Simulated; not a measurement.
# Ca on Os(0001): change of the work function

Aim: the work function of Os(0001) at several coverages of Ca (fcc site), and the dipole that each adsorbate carries.

Method: plane-wave DFT, PBE, built-in PAW.

This is a report of a sequence of runs, with most program output left out.

## (1) The starting structure

The cell holds 4 atoms: 4 Os. Its edges and angles: a = 2.740 Å, b = 2.740 Å, c = 24.490 Å, α = 90.0°, β = 90.0°, γ = 60.0°. Vacuum lies along c.

Coordinates:

```cif
data_structure
_symmetry_space_group_name_H-M 'P 1'
_symmetry_Int_Tables_number 1
_cell_length_a 2.7400
_cell_length_b 2.7400
_cell_length_c 24.4897
_cell_angle_alpha 90.000
_cell_angle_beta 90.000
_cell_angle_gamma 60.000
_cell_volume 159.23
loop_
_atom_site_label
_atom_site_type_symbol
_atom_site_fract_x
_atom_site_fract_y
_atom_site_fract_z
_atom_site_occupancy
Os1 Os 0.66667 0.66667 0.36750 1
Os2 Os 0.00000 0.00000 0.45583 1
Os3 Os 0.66667 0.66667 0.54417 1
Os4 Os 0.00000 0.00000 0.63250 1
```

## (2) The clean slab

The bare slab comes first, as the zero from which every change is counted. The two lowest layers are held at bulk places and the upper ones relax. The dipole correction removes the false field that a one-sided slab makes across the periodic vacuum, so each face gets a flat vacuum level of its own.

Input file input.yaml:

```yaml
crystal:
  lattice:
    - [2.74, 0.0, 0.0]
    - [1.37, 2.3729096064, 0.0]
    - [0.0, 0.0, 24.48969]
  atoms:
    - { symbol: Os, position: [0.6666666667, 0.6666666667, 0.3675015894] }
    - { symbol: Os, position: [0.0, 0.0, 0.4558338631] }
    - { symbol: Os, position: [0.6666666667, 0.6666666667, 0.5441661369] }
    - { symbol: Os, position: [0.0, 0.0, 0.6324984106] }
kpoints:
  mp_grid: { grid: [13, 13, 1] }
hamiltonian:
  xc: pbe
scf:
  occupations: { method: fermi_dirac, width: 0.1 }
  convergence: { dr2_threshold: 1.0e-08 }
efield:
  axis: 3
  dipole_correction: true
  ramp_position: 0.97
  ramp_width: 0.06
relax:
  f_tol: 0.02
  max_steps: 60
  constraints: [{ sites: [0, 1] }]
output:
  write_potential: true
  write_density: true
  volumetric_format: npy
```

On the command line:

```console
dft run input.yaml --threads 4 --pin off --max-ram 12288MiB --backend cpu --events-out ev --progress --plain --runs-dir out
```

Run time: 11 s. Hardware: 4 threads of Arm Neoverse V2, shared host; peak memory 0.47 GiB.

The steps of the relaxation:

```csv
step,energy less that of the first step (eV),largest force component (eV/Å)
1,0.0000,0.6775
2,0.0122,0.9605
3,-0.0173,0.0797
4,-0.0175,0.0055
```

Relaxation step 2 was tried and not accepted.

Forces are held to the 6 operations that the run works with; a distortion that breaks them can't arise in this run.

The atoms that moved most (Å):

| atom | dx | dy | dz | length |
| --- | --- | --- | --- | --- |
| Os4 | 0.000 | 0.000 | -0.038 | 0.038 |
| Os3 | 0.000 | 0.000 | 0.016 | 0.016 |

This step gave:

- energy at zero smearing: -45535.7320 eV
- work function, upper face: 5.357 eV
- work function, lower face: 5.384 eV
- dipole along the normal: 9.61e-4 e·Å
- step between the vacuum levels: -0.02676 eV

Running mean over 2.16323 Å of the planar mean; the ramp of the sawtooth is left out. The electron's electrostatic potential energy less the Fermi level by z:

```
z (Å)  electron's electrostatic potential energy less the Fermi level (eV)
  3.0                                                                 5.38
  3.5                                                                 5.38
  4.0                                                                 5.38
  4.5                                                                 5.38
  5.0                                                                 5.38
  5.5                                                                 5.36
  6.0                                                                 5.29
  6.5                                                                 5.03
  7.0                                                                 4.05
  7.5                                                                0.744
  8.0                                                                -5.05
  8.5                                                                -10.2
  9.0                                                                -12.2
  9.5                                                                -12.6
 10.0                                                                -12.8
 10.5                                                                -12.9
 11.0                                                                -13.0
 11.5                                                                -13.0
 12.0                                                                -12.9
 12.5                                                                -12.9
 13.0                                                                -13.0
 13.5                                                                -13.2
 14.0                                                                -13.4
 14.5                                                                -13.4
 15.0                                                                -13.0
 15.5                                                                -12.3
 16.0                                                                -9.85
 16.5                                                                -4.51
 17.0                                                                 1.17
 17.5                                                                 4.17
 18.0                                                                 5.03
 18.5                                                                 5.27
 19.0                                                                 5.33
 19.5                                                                 5.35
 20.0                                                                 5.36
 20.5                                                                 5.36
 21.0                                                                 5.36
```

The relaxation took 4 steps and lowered the energy by 0.017 eV; the largest force on the free atoms ends at 0.0055 eV/Å.

The work function of the upper face is 5.36 eV.

## (3) The covered slab, k-mesh 5×5×1, coverage 0.111 ML

System of this step: Ca/Os(0001). The cell holds 37 atoms: 36 Os and 1 Ca. Its edges and angles: a = 8.220 Å, b = 8.220 Å, c = 27.416 Å, α = 90.0°, β = 90.0°, γ = 60.0°. Vacuum lies along c.

The clean slab as it ended is repeated in the plane and the adsorbate is set on one face; the cell's size fixes the coverage, and the k-mesh shrinks with it to keep the sampling density about even. Adsorbate and upper layers relax, since the dipole depends on the height.

Input file input.yaml:

```yaml
crystal:
  lattice:
    - [8.2200000001, 0.0, 0.0]
    - [4.11, 7.1187288192, 0.0]
    - [0.0, 0.0, 27.4162575357]
  atoms:
    - { symbol: Os, position: [0.2222222222, 0.2222222222, 0.3282723759] }
    - { symbol: Os, position: [0.0, 0.0, 0.4071755594] }
    - { symbol: Os, position: [0.2222222222, 0.2222222222, 0.4866575711] }
    - { symbol: Os, position: [0.0, 0.0, 0.563605694] }
    - { symbol: Os, position: [0.2222222222, 0.5555555556, 0.3282723759] }
    - { symbol: Os, position: [0.0, 0.3333333333, 0.4071755594] }
    - { symbol: Os, position: [0.2222222222, 0.5555555556, 0.4866575711] }
    - { symbol: Os, position: [0.0, 0.3333333333, 0.563605694] }
[... 25 atom lines left out ...]
    - { symbol: Os, position: [0.6666666667, 0.6666666667, 0.4071755594] }
    - { symbol: Os, position: [0.8888888889, 0.8888888889, 0.4866575711] }
    - { symbol: Os, position: [0.6666666667, 0.6666666667, 0.563605694] }
    - { symbol: Ca, position: [0.1111111111, 0.1111111111, 0.6717276241] }
kpoints:
  mp_grid: { grid: [5, 5, 1] }
hamiltonian:
  xc: pbe
scf:
  occupations: { method: fermi_dirac, width: 0.1 }
  convergence: { dr2_threshold: 1.0e-08 }
efield:
  axis: 3
  dipole_correction: true
  ramp_position: 0.97
  ramp_width: 0.06
relax:
  f_tol: 0.02
  max_steps: 60
  constraints:
    - { sites: [0, 1, 4, 5, 8, 9, 12, 13, 16, 17, 20, 21, 24, 25, 28, 29, 32, 33] }
output:
  bader: true
  write_potential: true
  write_density: true
  volumetric_format: npy
```

Wall time 13 min (4 threads); peak memory 8.9 GiB; 51 min of CPU time.

Step by step:

| step | energy less that of the first step (eV) | largest force component (eV/Å) |
| --- | --- | --- |
| 1 | 0.0000 | 1.9080 |
| 2 | -0.3905 | 1.5971 |
| 3 | -0.6318 | 0.7150 |
| 4 | -0.6778 | 0.3549 |
| 5 | -0.6891 | 0.0442 |
| 6 | -0.6895 | 0.0088 |

The run keeps the 6 symmetry operations that it works with, so distortions that break them were not tested.

The atoms that moved most (Å):

```
atom      dx      dy      dz  length
Ca37   0.000   0.000  -0.530   0.530
 Os4  -0.031  -0.018   0.010   0.038
 Os8   0.000   0.036   0.010   0.038
Os16   0.031  -0.018   0.010   0.038
Os23  -0.001   0.001  -0.012   0.013
Os31   0.000  -0.001  -0.012   0.013
Os35   0.001   0.001  -0.012   0.013
Os20   0.000   0.000   0.010   0.010
```

Final coordinates:

```
Os Ca
1.0
     8.22000    0.00000    0.00000
     4.11000    7.11873    0.00000
     0.00000    0.00000   27.41626
Os Ca
36 1
Direct
  0.22222 0.22222 0.32827
  0.00000 0.00000 0.40718
  0.22219 0.22219 0.48628
  0.99745 0.99745 0.56396
  0.22222 0.55556 0.32827
  0.00000 0.33333 0.40718
  0.22227 0.55553 0.48669
  0.99745 0.33844 0.56396
  0.22222 0.88889 0.32827
  0.00000 0.66667 0.40718
  0.22219 0.88895 0.48628
  0.00037 0.66648 0.56357
  0.55556 0.22222 0.32827
  0.33333 0.00000 0.40718
  0.55553 0.22227 0.48669
  0.33844 0.99745 0.56396
  0.55556 0.55556 0.32827
  0.33333 0.33333 0.40718
  0.55553 0.55553 0.48669
  0.33331 0.33331 0.56398
  0.55556 0.88889 0.32827
  0.33333 0.66667 0.40718
  0.55539 0.88897 0.48620
  0.33331 0.66670 0.56398
  0.88889 0.22222 0.32827
  0.66667 0.00000 0.40718
  0.88895 0.22219 0.48628
  0.66648 0.00037 0.56357
  0.88889 0.55556 0.32827
  0.66667 0.33333 0.40718
  0.88897 0.55539 0.48620
  0.66670 0.33331 0.56398
  0.88889 0.88889 0.32827
  0.66667 0.66667 0.40718
  0.88897 0.88897 0.48620
  0.66648 0.66648 0.56357
  0.11111 0.11111 0.65238
```

This step gave:

```yaml
energy_at_zero_smearing: -411640.1298 eV
work_function_upper_face: 2.405 eV
work_function_lower_face: 5.382 eV
dipole_along_the_normal: 0.9628 e·Å
step_between_the_vacuum_levels: -2.977 eV
```

Running mean over 2.16323 Å of the planar mean; the ramp of the sawtooth is left out. The electron's electrostatic potential energy less the Fermi level by z:

| z (Å) | electron's electrostatic potential energy less the Fermi level (eV) |
| --- | --- |
| 3.5 | 5.38 |
| 4.0 | 5.38 |
| 4.5 | 5.38 |
| 5.0 | 5.38 |
| 5.5 | 5.36 |
| 6.0 | 5.29 |
| 6.5 | 5.02 |
| 7.0 | 4.06 |
| 7.5 | 0.717 |
| 8.0 | -5.07 |
| 8.5 | -10.2 |
| 9.0 | -12.3 |
| 9.5 | -12.7 |
| 10.0 | -12.8 |
| 10.5 | -12.9 |
| 11.0 | -13.0 |
| 11.5 | -13.0 |
| 12.0 | -13.0 |
| 12.5 | -13.0 |
| 13.0 | -13.1 |
| 13.5 | -13.2 |
| 14.0 | -13.3 |
| 14.5 | -13.3 |
| 15.0 | -12.9 |
| 15.5 | -12.3 |
| 16.0 | -10.1 |
| 16.5 | -5.33 |
| 17.0 | -0.564 |
| 17.5 | 1.56 |
| 18.0 | 1.77 |
| 18.5 | 1.69 |
| 19.0 | 1.90 |
| 19.5 | 2.21 |
| 20.0 | 2.34 |
| 20.5 | 2.38 |
| 21.0 | 2.39 |
| 21.5 | 2.40 |
| 22.0 | 2.40 |
| 22.5 | 2.40 |
| 23.0 | 2.40 |
| 23.5 | 2.40 |
| 24.0 | 2.40 |

The relaxation took 6 steps and lowered the energy by 0.69 eV; the largest force on the free atoms ends at 0.0088 eV/Å.

The covered face has 2.41 eV, -2.95 eV against the clean one; the bare back face has moved by -0.00 eV, a measure of how thin the slab is.

## (4) Adsorbate added, k-mesh 7×7×1, coverage 0.25 ML

System of this step: Ca/Os(0001). The cell holds 17 atoms: 16 Os and 1 Ca. Cell: a = 5.480 Å, b = 5.480 Å, c = 27.416 Å, α = 90.0°, β = 90.0°, γ = 60.0°. Vacuum lies along c.

Another coverage, to see how the dipoles act on each other as their distance changes.

Input file input.yaml:

```yaml
crystal:
  lattice:
    - [5.48, 0.0, 0.0]
    - [2.74, 4.7458192128, 0.0]
    - [0.0, 0.0, 27.4162575357]
  atoms:
    - { symbol: Os, position: [0.3333333333, 0.3333333333, 0.3282723759] }
    - { symbol: Os, position: [0.0, 0.0, 0.4071755594] }
    - { symbol: Os, position: [0.3333333333, 0.3333333333, 0.4866575711] }
    - { symbol: Os, position: [0.0, 0.0, 0.563605694] }
    - { symbol: Os, position: [0.3333333333, 0.8333333333, 0.3282723759] }
    - { symbol: Os, position: [0.0, 0.5, 0.4071755594] }
    - { symbol: Os, position: [0.3333333333, 0.8333333333, 0.4866575711] }
    - { symbol: Os, position: [0.0, 0.5, 0.563605694] }
    - { symbol: Os, position: [0.8333333333, 0.3333333333, 0.3282723759] }
    - { symbol: Os, position: [0.5, 0.0, 0.4071755594] }
    - { symbol: Os, position: [0.8333333333, 0.3333333333, 0.4866575711] }
    - { symbol: Os, position: [0.5, 0.0, 0.563605694] }
    - { symbol: Os, position: [0.8333333333, 0.8333333333, 0.3282723759] }
    - { symbol: Os, position: [0.5, 0.5, 0.4071755594] }
    - { symbol: Os, position: [0.8333333333, 0.8333333333, 0.4866575711] }
    - { symbol: Os, position: [0.5, 0.5, 0.563605694] }
    - { symbol: Ca, position: [0.1666666667, 0.1666666667, 0.6717276241] }
kpoints:
  mp_grid: { grid: [7, 7, 1] }
hamiltonian:
  xc: pbe
scf:
  occupations: { method: fermi_dirac, width: 0.1 }
  convergence: { dr2_threshold: 1.0e-08 }
efield:
  axis: 3
  dipole_correction: true
  ramp_position: 0.97
  ramp_width: 0.06
relax:
  f_tol: 0.02
  max_steps: 60
  constraints: [{ sites: [0, 1, 4, 5, 8, 9, 12, 13] }]
output:
  bader: true
  dos: { projected: true, e_range: [-8, 4] }
  write_potential: true
  write_density: true
  volumetric_format: npy
  elf: true
```

Elapsed: 3.5 min, on 4 threads; peak memory 2.8 GiB.

Step by step:

```
step  energy less that of the first step (eV)  largest force component (eV/Å)
   1                                   0.0000                          1.4069
   2                                  -0.2757                          1.1439
   3                                  -0.4443                          0.4704
   4                                  -0.4719                          0.2839
   5                                  -0.4839                          0.0232
   6                                  -0.4840                          0.0050
```

Forces are held to the 6 operations that the run works with; a distortion that breaks them can't arise in this run.

The atoms that moved most (Å):

| atom | dx | dy | dz | length |
| --- | --- | --- | --- | --- |
| Ca17 | 0.000 | 0.000 | -0.523 | 0.523 |
| Os15 | 0.000 | 0.000 | -0.039 | 0.039 |
| Os8 | 0.000 | 0.037 | 0.003 | 0.037 |
| Os4 | -0.032 | -0.018 | 0.003 | 0.037 |
| Os12 | 0.032 | -0.018 | 0.003 | 0.037 |
| Os16 | 0.000 | 0.000 | 0.027 | 0.027 |

This step gave:

```
energy at zero smearing        : -183961.1317 eV
work function, upper face      : 2.117 eV
work function, lower face      : 5.365 eV
dipole along the normal        : 0.4669 e·Å
step between the vacuum levels : -3.249 eV
```

Running mean over 2.16323 Å of the planar mean; the ramp of the sawtooth is left out. Electron's electrostatic potential energy less the Fermi level against z:

| z (Å) | electron's electrostatic potential energy less the Fermi level (eV) |
| --- | --- |
| 4 | 5.37 |
| 5 | 5.36 |
| 6 | 5.27 |
| 7 | 4.04 |
| 8 | -5.09 |
| 9 | -12.3 |
| 10 | -12.8 |
| 11 | -13.0 |
| 12 | -13.0 |
| 13 | -13.1 |
| 14 | -13.2 |
| 15 | -12.9 |
| 16 | -10.4 |
| 17 | -2.32 |
| 18 | -1.09 |
| 19 | -0.144 |
| 20 | 1.51 |
| 21 | 1.95 |
| 22 | 2.07 |
| 23 | 2.11 |
| 24 | 2.11 |

The density of states has structure finer than the step of the table below, so its rows give means over 0.25 eV, whole bins alone (the curve runs from -8 to 1.98 eV). Peaks (eV: height): -7.010: 42.8, -4.930: 61.6, -4.540: 35.9, -2.410: 46.1, -1.950: 34.0, -1.680: 38.7, 1.230: 36.9.

Table of density of states by energy, zero at the Fermi level; means over each step:

energy (eV), density of states (states/eV a cell) and a bar:
```
    -7.75        2.1 
    -7.50        7.1 #####
    -7.25        9.2 #######
    -7.00       15.1 #############
    -6.75       12.0 ##########
    -6.50       14.0 ###########
    -6.25       15.1 #############
    -6.00       15.9 #############
    -5.75       16.4 ##############
    -5.50       10.5 ########
    -5.25       13.0 ###########
    -5.00       24.0 #####################
    -4.75       13.5 ###########
    -4.50       18.2 ################
    -4.25       17.1 ##############
    -4.00        5.9 ####
    -3.75       16.2 ##############
    -3.50       21.1 ##################
    -3.25       23.9 #####################
    -3.00       17.7 ###############
    -2.75       21.4 ###################
    -2.50       33.3 ##############################
    -2.25       26.1 #######################
    -2.00       24.3 #####################
    -1.75       22.9 ####################
    -1.50       15.7 #############
    -1.25       11.3 #########
    -1.00       11.6 #########
    -0.75       13.8 ###########
    -0.50       21.4 ###################
    -0.25       15.3 #############
     0.00       12.4 ##########
     0.25       19.0 ################
     0.50       16.8 ##############
     0.75       16.2 ##############
     1.00       11.7 #########
     1.25       21.2 ##################
     1.50       23.9 #####################
     1.75       24.7 ######################
```

Projected DOS per atom over height of the atomic layer and energy from the Fermi level. Layers: Os4 Os4 Os4 Os4 Ca from below.

Ten even steps from '0' (0.01 states/eV) to '9' (2.45 states/eV), each cell a mean:
```
46630
54440
33222
42352
42231
53351
32230
43331
74451
95580
54470
55560
34440
23320
44440
44440
23320
34430
14520
14420
13310
00000
```
Columns: height of the atomic layer (Å) from 9 to 17.9 (not evenly spaced); rows upwards: energy from the Fermi level (eV) from -7.96 to 1.95.

ELF in the ca plane at fractional y = 0.000, with atoms of Os within 0.2 Å of it. It is the smooth field of the valence electrons, not physical close to the nuclei.

Ten even steps from '0' (0.00) to '9' (0.74), each cell a mean:
```
54444687863443444887853442111122211000000000
43344478644433344578633343211111110000000000
45434444444345434445433333211111100000000000
56534444444356434445544432211111000000000000
45434444444345434445433333211111100000000000
43344478744433344588633343211111110000000000
54443687863443444887853442111122211000000000
55443785863444444875964420000123322100000000
44344588854443444688754311100013443210000000
44344356544434344455444126631013543210000000
56434444444356434444453159972013554211000000
56434444444356434444453159962013554211000000
44344356544434344455444126631013543210000000
44444588854443444688854311100013433210000000
55443785863444444875964420000123322100000000
```
Columns run along c (16.0 Å, from fractional 0.32 to 0.90 of the cell), rows up along a (5.5 Å). Atoms in or near the plane, at fractional coordinates: Os at (0.41, 0.00), Os at (0.56, 0.00), Os at (0.41, 0.50), Os at (0.56, 0.51).

Electrostatic potential energy in the ca plane at fractional y = 0.000, with atoms of Os within 0.2 Å of it. With pseudopotentials it is smooth inside the atoms' cores, unlike the true potential.

Ten even steps from '0' (-50 eV) to '9' (10 eV), each cell a mean:
```
99997300048999997200158999999999999999999999
87888632368887888522479999999999999999999999
65689876788755689866799999999999999999999999
54579988898744589988999999999999999999999999
65689876788755688866799999999999999999999999
87888632368887888521479999999999999999999999
99997300048999996200158999999999999999999999
99997200037999996200058999999999999999999999
88898410158988897410268998889999999999999999
76788754578876788755689987788999999999999999
54579988899754589988999875678999999999999999
54579988899754589988999875678999999999999999
76788754578876788755689987788999999999999999
88898410158988897410268998889999999999999999
99997200037999996200058999999999999999999999
```
Columns run along c (16.0 Å, from fractional 0.32 to 0.90 of the cell; values clipped at the 3rd and 97th percentile), rows up along a (5.5 Å). Atoms in or near the plane, at fractional coordinates: Os at (0.41, 0.00), Os at (0.56, 0.00), Os at (0.41, 0.50), Os at (0.56, 0.51).

Valence density in the ca plane at fractional y = 0.000, with atoms of Os within 0.2 Å of it. It is the smooth field of the valence electrons, not physical close to the nuclei.

Ten steps, logarithmic in the rise over the least value, from '0' (0.0 e/Å³) to '9' (7.9 e/Å³), each cell a mean:
```
33334799974333335899863110000000000000000000
44444578754444444688742110000000000000000000
56543445443456543455432100000000000000000000
66643334333466543344322100000000000000000000
56543455443456543455432100000000000000000000
44444578754444444688742110000000000000000000
33334799974333335899963110000000000000000000
33334799974333335899963211000000000000000000
34434689864344444789753212110000000000000000
45544466643455444566532234321000000000000000
56543344433466543344332245531000000000000000
56543344433466543344332245531000000000000000
45444467643455444566542233321000000000000000
34434689864344444799853212110000000000000000
33334799974333335899963211000000000000000000
```
Columns run along c (16.0 Å, from fractional 0.32 to 0.90 of the cell), rows up along a (5.5 Å). Atoms in or near the plane, at fractional coordinates: Os at (0.41, 0.00), Os at (0.56, 0.00), Os at (0.41, 0.50), Os at (0.56, 0.51).

The relaxation took 6 steps and lowered the energy by 0.48 eV; the largest force on the free atoms ends at 0.0050 eV/Å.

By hand: a sheet of dipoles makes a step −p/(ε₀A) in the electron's potential. With e/ε₀ = 180.95 V·Å, p = 0.4669 e·Å and A = 26.01 Å², that is −180.95 × (0.4669) / 26.01 = -3.249 eV, and the two vacuum levels of the run differ by -3.249 eV.

The covered face has 2.12 eV, -3.24 eV against the clean one; the bare back face has moved by -0.02 eV, a measure of how thin the slab is.

(Continued in part 2 of 2.)

[Logs are printed without paths, hosts, clocks, repeated set-up lines and the standing remarks that a program may print on its own settings, such as how far it seeks lower states.]

[Hosts, paths, dates, database ids (printed as entryN), source tags and the programs' standing remarks are cut or masked in the printed files.]

[Maps of the electrostatic potential energy from the program leave out the sawtooth potential of an applied field or a dipole correction, so their vacuum need not be flat; planar profiles and work functions include it.]

[The density of states shown here was stored with 400 of the rows of the run's finer table, so its peaks can read low, often by over a quarter, or be missed, and its means over a window can be off by a tenth or more.]
